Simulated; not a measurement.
# Au(100) / 2 layers LiH / Au(100): current against voltage, part 2 of 2

Aim: the current through Au(100) / 2 layers LiH / Au(100) against voltage, with the density solved under bias.

unnamed code; plane-wave DFT, PBE+D3(BJ), PAW files; relaxation of a short slab with its lowest layers held; PAW set soft_1 (the session's first sound run).

So far. Step 2 (Relaxation of a short slab): One spacing between layers goes from 2.90 Å at the start to 1.76 Å. The largest force component on a free atom ends at 0.0086 eV/Å, under the tolerance of 0.03, after 17 steps.

## 3. The bias sweep

Bulk layers are now laid under and over the relaxed middle, so that the leads repeat exactly. The density is solved on a 7×7 mesh with one point along the slab's normal, since vacuum closes the cell; the transmission takes a finer 18×18 mesh, because tunnelling weighs small parts of the zone. The current is taken at 300 K, and the energy step of 0.036 eV resolves that Fermi function; the density is filled with the wider smearing of 0.1 eV, which the coarser mesh needs. The outer part of each lead acts as a reservoir.

This step: plane-wave DFT, PBE, PAW files; density and current solved under bias between two reservoirs (Landauer), middle relaxed in a short slab, bulk layers laid on; PAW set soft_1.

System of this step: Au(100) / 2 layers LiH / Au(100). The cell holds 29 atoms: 25 Au, 2 H and 2 Li. Its edges and angles: a = 2.884 Å, b = 2.884 Å, c = 66.622 Å, α = 90.0°, β = 90.0°, γ = 90.0°. It derives from LiH and Au. Regions: left lead, 13 atoms (13 Au); barrier, 4 atoms (2 H and 2 Li); right lead, 12 atoms (12 Au). Vacuum lies along c.

File input.yaml:

```yaml
crystal:
  lattice:
    - [2.8837582304, 0.0, 0.0]
    - [0.0, 2.8837582304, 0.0]
    - [0.0, 0.0, 66.6217631133]
  atoms:
    - { symbol: Au, position: [0.0, 0.0, 0.1050707708] }
    - { symbol: Au, position: [0.5, 0.5, 0.1356782615] }
    - { symbol: Au, position: [0.0, 0.0, 0.1662857523] }
    - { symbol: Au, position: [0.5, 0.5, 0.1968932431] }
    - { symbol: Au, position: [0.0, 0.0, 0.2275007339] }
    - { symbol: Au, position: [0.5, 0.5, 0.2581082246] }
    - { symbol: Au, position: [0.0, 0.0, 0.2887157154] }
    - { symbol: Au, position: [0.5, 0.5, 0.3193232062] }
    - { symbol: Au, position: [0.0, 0.0, 0.349930697] }
    - { symbol: Au, position: [0.5, 0.5, 0.3805381878] }
    - { symbol: Au, position: [0.0, 0.0, 0.4111456785] }
    - { symbol: Au, position: [0.5, 0.5, 0.4423358204] }
    - { symbol: Au, position: [0.0, 0.0, 0.4736486309] }
    - { symbol: H, position: [0.0, 0.0, 0.5015895388] }
    - { symbol: Li, position: [0.5, 0.5, 0.5000571508] }
    - { symbol: H, position: [0.5, 0.5, 0.5294905307] }
    - { symbol: Li, position: [0.0, 0.0, 0.5310807176] }
    - { symbol: Au, position: [0.5, 0.5, 0.5575106173] }
    - { symbol: Au, position: [0.0, 0.0, 0.5888543215] }
    - { symbol: Au, position: [0.5, 0.5, 0.6194618122] }
    - { symbol: Au, position: [0.0, 0.0, 0.650069303] }
    - { symbol: Au, position: [0.5, 0.5, 0.6806767938] }
    - { symbol: Au, position: [0.0, 0.0, 0.7112842846] }
    - { symbol: Au, position: [0.5, 0.5, 0.7418917754] }
    - { symbol: Au, position: [0.0, 0.0, 0.7724992661] }
    - { symbol: Au, position: [0.5, 0.5, 0.8031067569] }
    - { symbol: Au, position: [0.0, 0.0, 0.8337142477] }
    - { symbol: Au, position: [0.5, 0.5, 0.8643217385] }
    - { symbol: Au, position: [0.0, 0.0, 0.8949292292] }
kpoints:
  mp_grid: { grid: [7, 7, 1] }
hamiltonian:
  xc: pbe
  pseudopotentials: { kind: paw, paw: { folder: soft_1 } }
scf:
  occupations: { method: fermi_dirac, width: 0.1 }
  max_iter: 80
output:
  current_voltage:
    leads: [[4, 6], [23, 25]]
    bias: [0.25, 0.5, 1.0]
    kmesh: [18, 18]
    de: 0.036
    electrode_ends: [12, 17]
  write_potential: true
  write_density: true
  volumetric_format: npy
  elf: true
```

Launch:

```sh
dft run input.yaml --threads 4 --pin off --max-ram 15360MiB --backend cpu --events-out ev --progress --plain --runs-dir out
```

Numbers of over 12 decimals in the logs are rounded to 6 here.

The program printed:

```text
[...]
Crystal: 29 atoms, lattice volume = 554.031 Å³
Basis set: ecut = 420 eV, 10787 PW (Γ)
Bands: 290, of which v1, the nominal top of the filled ones, is band 242 counted from 1 (241 counted from 0)
Symmetry: 8 space group operations
[...]
k-points: 10 of 49
[...]
SCF iter   1: F=—  HF=-329233.124520 eV  |F-HF|=—  |Δ(HF+E_count)|=         —  Δρ=6.90e-2  dr2=2.11e2  ethr=3.10e-3  ⟨swp⟩=6.4  Hψ=10899  notcnv=0  defer=87
[...]
SCF iter  10: F=-329221.915081 eV  HF=-329221.915081 eV  |F-HF|=2.10e-9  |Δ(HF+E_count)|=   1.98e-7  Δρ=3.00e-6  dr2=5.00e-8  ethr=2.07e-11  ⟨swp⟩=15.4  Hψ=14327  notcnv=0
SCF 1 converged in 10 iterations: F = -329221.915081 eV  dr2 = 5.00e-8
[...]
bias +0 V, iteration  1: dr2 1.12e-1 eV, mean Fermi level 15.0822 eV
bias +0 V, iteration  2: dr2 1.27e-2 eV, mean Fermi level 15.0762 eV
bias +0 V, iteration  3: dr2 3.91e-4 eV, mean Fermi level 15.0807 eV
bias +0 V, iteration  4: dr2 4.62e-5 eV, mean Fermi level 15.0816 eV
bias +0 V, iteration  5: dr2 4.61e-6 eV, mean Fermi level 15.0821 eV
bias +0 V, iteration  6: dr2 6.52e-8 eV, mean Fermi level 15.0823 eV
bias +0.25 V, iteration  1: dr2 6.92e0 eV, mean Fermi level 15.0818 eV
bias +0.25 V, iteration  2: dr2 8.94e-1 eV, mean Fermi level 15.0803 eV
bias +0.25 V, iteration  3: dr2 1.83e-3 eV, mean Fermi level 15.0800 eV
bias +0.25 V, iteration  4: dr2 3.78e-5 eV, mean Fermi level 15.0801 eV
bias +0.25 V, iteration  5: dr2 2.16e-5 eV, mean Fermi level 15.0801 eV
bias +0.25 V, iteration  6: dr2 6.85e-7 eV, mean Fermi level 15.0801 eV
bias +0.25 V, iteration  7: dr2 6.16e-8 eV, mean Fermi level 15.0801 eV
bias +0.5 V, iteration  1: dr2 8.79e-5 eV, mean Fermi level 15.0784 eV
bias +0.5 V, iteration  2: dr2 4.31e-6 eV, mean Fermi level 15.0786 eV
bias +0.5 V, iteration  3: dr2 5.69e-7 eV, mean Fermi level 15.0787 eV
bias +0.5 V, iteration  4: dr2 7.56e-8 eV, mean Fermi level 15.0787 eV
bias +1 V, iteration  1: dr2 2.42e-3 eV, mean Fermi level 15.0774 eV
bias +1 V, iteration  2: dr2 3.94e-4 eV, mean Fermi level 15.0770 eV
bias +1 V, iteration  3: dr2 1.84e-5 eV, mean Fermi level 15.0767 eV
bias +1 V, iteration  4: dr2 1.63e-5 eV, mean Fermi level 15.0772 eV
bias +1 V, iteration  5: dr2 2.31e-7 eV, mean Fermi level 15.0769 eV
bias +1 V, iteration  6: dr2 2.99e-8 eV, mean Fermi level 15.0769 eV
transmission: 210 of 2090 steps passed
transmission: 418 of 2090 steps passed
[...]
transmission: 2310 of 2310 steps passed
[...]
SCF converged after 10 iterations
Free energy (F): -329221.915081 eV
[...]
Internal energy: -329221.725376 eV  (E = F + TS)
E sigma→0 (E₀):  -329221.820229 eV
Entropy (-TS):   -0.189706 eV (-6.542 meV/atom)
Fermi energy:    15.067879 eV
[...]
--- Band table (eV; the first three rows and the last of 10) ---
  k-point 0: bands = [... 238 lower, 13.2563, 13.2563, 13.2891, 13.2891, 13.3174, 13.3217, 13.4207, 13.4207, ... 44 higher]
  k-point 1: bands = [... 238 lower, 13.2080, 13.2316, 13.2625, 13.2730, 13.4097, 13.4153, 13.4410, 13.7533, ... 44 higher]
  k-point 2: bands = [... 238 lower, 13.1743, 13.3064, 13.3116, 13.3515, 13.7394, 14.1282, 14.6368, 15.0445, ... 44 higher]
  k-point 9: bands = [... 238 lower, 17.0644, 17.2514, 17.3776, 17.4606, 17.5921, 17.8427, 17.9468, 18.1129, ... 44 higher]
--- Current–voltage curve ---
  leads      : [4, 6] from 7.00 to 27.39 and [23, 25] from 39.23 to 59.62 Å, reservoirs outside 19.98 and 46.65
  electrodes : end at 31.56 and 37.14 Å
  density    : 310 bands, filled at a thermal energy of 1.000e-1 eV; current at 300 K
  bias (V)   current (A)   every other point   every other energy   edges, levels   drop (V)   electrons moved   misfit (meV)   iterations
        +0      0.0000e0            0.0000e0             0.0000e0        0.0000e0     +0.000            0.00e0           69.8   6
     +0.25     6.7551e-6           6.8409e-6            6.7541e-6      1.7243e-12     +0.183           3.08e-3           71.1   7
      +0.5     1.3482e-5           1.3675e-5            1.3481e-5      5.3919e-11     +0.367           6.20e-3           72.2   4
        +1     2.6897e-5           2.7294e-5            2.6898e-5       1.6470e-8     +0.732           1.24e-2           82.2   6
  At 0 V the conductance is 2.7079e-5 S, 3.2563e14 S/m².
```

Run time: 15 min. Hardware: 4 threads of Arm Neoverse V1, shared host; peak memory 4.3 GiB.

This step gave:

```yaml
free_energy: -329221.9151 eV
energy_at_zero_smearing: -329221.8202 eV
fermi_energy: 15.07 eV
conductance_at_0_v: 3.26e14 S/m²
conductance_at_0_v_per_cell: 0.3495 G₀
current_at_0p25_v: 6.76e-6 A
voltage_drop_at_0p25_v: 0.1830 V
current_at_0p5_v: 1.35e-5 A
voltage_drop_at_0p5_v: 0.3668 V
current_at_1_v: 2.69e-5 A
voltage_drop_at_1_v: 0.7320 V
cell_area: 8.316 Å²
i_v_at_the_lowest_positive_bias_per_cell: 0.3487 G₀
```

Cell area 8.316 Å². The current through one cell, I by bias:

```csv
bias (V),"current through one cell, I (μA)"
0.000,0
0.250,6.76
0.500,13.5
1.000,26.9
```

Curves for up to five of the biases; the window between the two Fermi levels is ±V/2. The transmission per spin, zone mean by energy, zero at the mean Fermi level; read off at these points:

```csv
energy (eV),0 V,0.25 V,0.5 V,1 V
-0.792,-,-,-,0.327
-0.720,-,-,-,0.329
-0.648,-,-,-,0.330
-0.540,-,-,0.332,0.334
-0.468,-,-,0.335,0.336
-0.396,-,0.337,0.338,0.336
-0.324,-,0.340,0.340,0.340
-0.252,0.341,0.341,0.342,0.338
-0.144,0.345,0.345,0.330,0.344
-0.072,0.348,0.347,0.338,0.346
0.000,0.349,0.353,0.348,0.345
0.072,0.353,0.350,0.350,0.349
0.108,0.355,0.352,0.352,0.350
0.144,0.352,0.353,0.353,0.351
0.252,0.356,0.355,0.357,0.357
0.324,-,0.358,0.357,0.358
0.396,-,0.360,0.353,0.358
0.468,-,-,0.362,0.351
0.540,-,-,0.364,0.360
0.648,-,-,-,0.362
0.720,-,-,-,0.360
0.792,-,-,-,0.363
```

Open channels of the leads at 0 V, zone mean against energy, zero at the Fermi level:

```csv
energy (eV),channels left,channels right
-0.288,0.892,0.892
-0.252,0.892,0.892
-0.216,0.892,0.904
-0.180,0.904,0.904
-0.144,0.917,0.917
-0.108,0.917,0.929
-0.072,0.929,0.929
-0.036,0.929,0.929
0.000,0.941,0.941
0.036,0.966,0.966
0.072,0.966,0.966
0.108,0.966,0.966
0.144,0.966,0.966
0.180,0.978,0.978
0.216,0.991,0.991
0.252,0.978,0.978
0.288,0.966,0.966
```

Hartree potential energy less that at 0 V, planar mean against z:

```csv
z (Å),0.25 V (eV),0.5 V (eV),1 V (eV)
0,-0.00358,-0.00803,-0.0139
2,0.0409,0.0804,0.163
4,0.0851,0.169,0.339
6,0.118,0.235,0.473
8,0.116,0.234,0.472
10,0.113,0.226,0.455
12,0.105,0.209,0.421
14,0.0973,0.194,0.387
16,0.0914,0.182,0.366
18,0.0879,0.176,0.352
20,0.0859,0.172,0.342
22,0.0882,0.176,0.348
24,0.0889,0.178,0.353
26,0.0867,0.174,0.343
28,0.0880,0.176,0.346
30,0.0852,0.170,0.335
32,0.0782,0.157,0.316
34,0.0190,0.0400,0.0882
36,-0.0679,-0.135,-0.261
38,-0.0889,-0.177,-0.351
40,-0.0912,-0.182,-0.363
42,-0.0909,-0.182,-0.366
44,-0.0917,-0.184,-0.369
46,-0.0941,-0.189,-0.379
48,-0.0931,-0.188,-0.379
50,-0.0970,-0.194,-0.390
52,-0.101,-0.203,-0.409
54,-0.111,-0.221,-0.445
56,-0.116,-0.233,-0.469
58,-0.120,-0.240,-0.480
60,-0.123,-0.246,-0.492
62,-0.105,-0.207,-0.413
64,-0.0619,-0.123,-0.245
66,-0.0174,-0.0355,-0.0688
```

Valence density in the ca plane at fractional y = 0.000, with atoms of Au and H and Li within 0.2 Å of it. It is the smooth field of the valence electrons, not physical close to the nuclei.

Ten even steps from '0' (0 e/Å³) to '9' (14 e/Å³), each cell a mean:
```
10000001486200000001300000001477300000003774
00000000132100000000000000000133100000001231
00000000000000000000000000000000000000000000
00000000000000000000000000000000000000000000
00000000000000000000000000000000000000000000
00000000011000000000000000000011000000000110
00000000354100000000100000000355200000002553
10000001598300000003510000001598400000004895
```
Columns run along c (16.0 Å, from fractional 0.42 to 0.66 of the cell), rows up along a (2.9 Å). Atoms in or near the plane, at fractional coordinates: Au at (0.47, 0.00), H at (0.50, 0.00), Li at (0.53, 0.00), Au at (0.59, 0.00), Au at (0.65, 0.00).

ELF in the ca plane at fractional y = 0.000, with atoms of Au and H and Li within 0.2 Å of it. It is the smooth field of the valence electrons, not physical close to the nuclei.

Ten even steps from '0' (0.32 × 1e-1) to '9' (9.97 × 1e-1), each cell a mean:
```
01235664311011245653379982176101111245654211
11124443211111234443258861000011111234443211
11112332111111122332224421000012111122322111
11111111111111111222110000000112211111111111
11112222111111112222212210000112211112221111
11123443211111123433247641000011111123432111
11134554311111245553279972033001111234554211
01235775311011246764389982298200111245764210
```
Columns run along c (16.0 Å, from fractional 0.38 to 0.62 of the cell), rows up along a (2.9 Å). Atoms in or near the plane, at fractional coordinates: Au at (0.41, 0.00), Au at (0.47, 0.00), H at (0.50, 0.00), Li at (0.53, 0.00), Au at (0.59, 0.00).

Electrostatic potential energy in the ca plane at fractional y = 0.000, with atoms of Au and H and Li within 0.2 Å of it. With pseudopotentials it is smooth inside the atoms' cores, unlike the true potential.

Values in eV, 5 rows by 16 columns, each cell a mean:
```
  8  18   4 -31  -1   5  11  -8  15  17 -10 -28  12  18  -6 -30
 15  16  14   0  13  16  16  13  16  16  10   2  16  16  12   1
 17  15  17  14  16  16  17  16  16  16  16  14  16  15  16  14
 13  17  12 -13   9  16  15   9  16  17   4 -10  15  17   6 -11
  5  18   1 -34  -5  -4   9 -16  15  17 -14 -31  10  18  -9 -33
```
Columns run along c (16.0 Å, from fractional 0.42 to 0.66 of the cell; values clipped at the 3rd and 97th percentile), rows up along a (2.9 Å). Atoms in or near the plane, at fractional coordinates: Au at (0.47, 0.00), H at (0.50, 0.00), Li at (0.53, 0.00), Au at (0.59, 0.00), Au at (0.65, 0.00).

The biased cycles converged, and the potential of a lead differs from one period to the next by at most 82 meV, more than the few hundredths of an eV wanted.

By hand: at 1 V the transmission averages 0.347 per spin between −V/2 and V/2, so I ≈ G0 T V = 7.748×10⁻⁵ S × 0.347 × 1 V = 2.7e-5 A, against 2.7e-5 A from the program's sum.

## 4. Slope of the curve

This step: plane-wave DFT, PBE, PAW files; density and current solved under bias between two reservoirs (Landauer), differences of the sweep; PAW set soft_1.

The dI/dV by differences by bias:

```csv
bias (V),dI/dV by differences (G0 a cell)
0.125,0.349
0.375,0.347
0.750,0.346
```

## 5. What came out

* conductance at 0 V: 3.3e14 S/m²
* current density at 0.25 V: 8.12e13 A/m²
* current density at 0.5 V: 1.62e14 A/m²
* current density at 1 V: 3.23e14 A/m²
* voltage drop at 1 V: 0.732 V

**Reading.** The junction passes 3.2e14 A/m² at 1 V and has a conductance of 3.3e14 S/m² at 0 V. With 0.35 G0 per surface cell the junction lies between tunnelling and contact. 73.2 % of the bias falls between the cuts in the two leads at 1 V, the rest at the reservoirs. I/V changes by a factor of 1.00 from 0.25 to 1 V: the curve is close to ohmic. The leads' potential fails to repeat by up to 82 meV, more than the few hundredths of an eV wanted. On every other k-point the current differs by up to 1.5 % (at 1 V), a sign, though no proof, that the mesh serves. So thin a layer is no tunnel barrier yet. Spin-orbit coupling is left out, which matters for Au. The LiH is strained by -0.12 % in plane.

[Logs are printed without paths, hosts, clocks, repeated set-up lines and the standing remarks that a program may print on its own settings, such as how far it seeks lower states.]

[Hosts, paths, dates, database ids (printed as entryN), source tags and the programs' standing remarks are cut or masked in the printed files.]
